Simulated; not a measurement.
# Calculated records

```json
{"subject": "Is Rh-Pt-Pt-Rh stack of (111) layers a stable metal?", "lattice_ang": [[2.6537, -0.0, -0.0], [-1.3269, 2.2982, 0.0], [-0.0, 0.0, 37.3793]], "atoms": [["Rh", 0.0, 0.0, 0.1469], ["Pt", 0.3333, 0.6667, 0.2064], ["Pt", 0.6667, 0.3333, 0.2695], ["Rh", 1.0, 1.0, 0.3291]], "method": "DFT LDA, scalar-relativistic, plane waves, PAW; PAW set soft_1", "program": "unnamed code", "settings_of_one_run": "cutoff 420 eV, 8×8×1 k-mesh, Methfessel-Paxton occupations, smearing width 0.2 eV, 2×2×1 q-mesh, PAW set soft 1", "cost": "8 runs, 20 min in all on 4 threads of Arm Neoverse V1, shared host (the runs of this entry)", "notes": "Values taken over the cell’s volume include its vacuum. The program’s warnings: eigensolver not converged, symmetry narrowed by fft grid and vibrations at or below zero. No spin–orbit coupling, which matters for Pt. The structure is a hand-built model. The structure was built by hand as an ordered model, and its stability against other phases was not tested.", "results": {"phonon_run_of_the_rows_without_a_label_of_their_own": "LDA, q 2×2×1, k 8×8×1", "softest_mode_on_the_q_mesh": "32.8 cm⁻¹ at q = (0, 0, 0)", "highest_frequency_solved_or_plainly_interpolated": "234 cm⁻¹"}}
```

[Logs are printed without paths, hosts, clocks, repeated set-up lines and the standing remarks that a program may print on its own settings, such as how far it seeks lower states.]

[Hosts, paths, dates, database ids (printed as entryN), source tags and the programs' standing remarks are cut or masked in the printed files.]
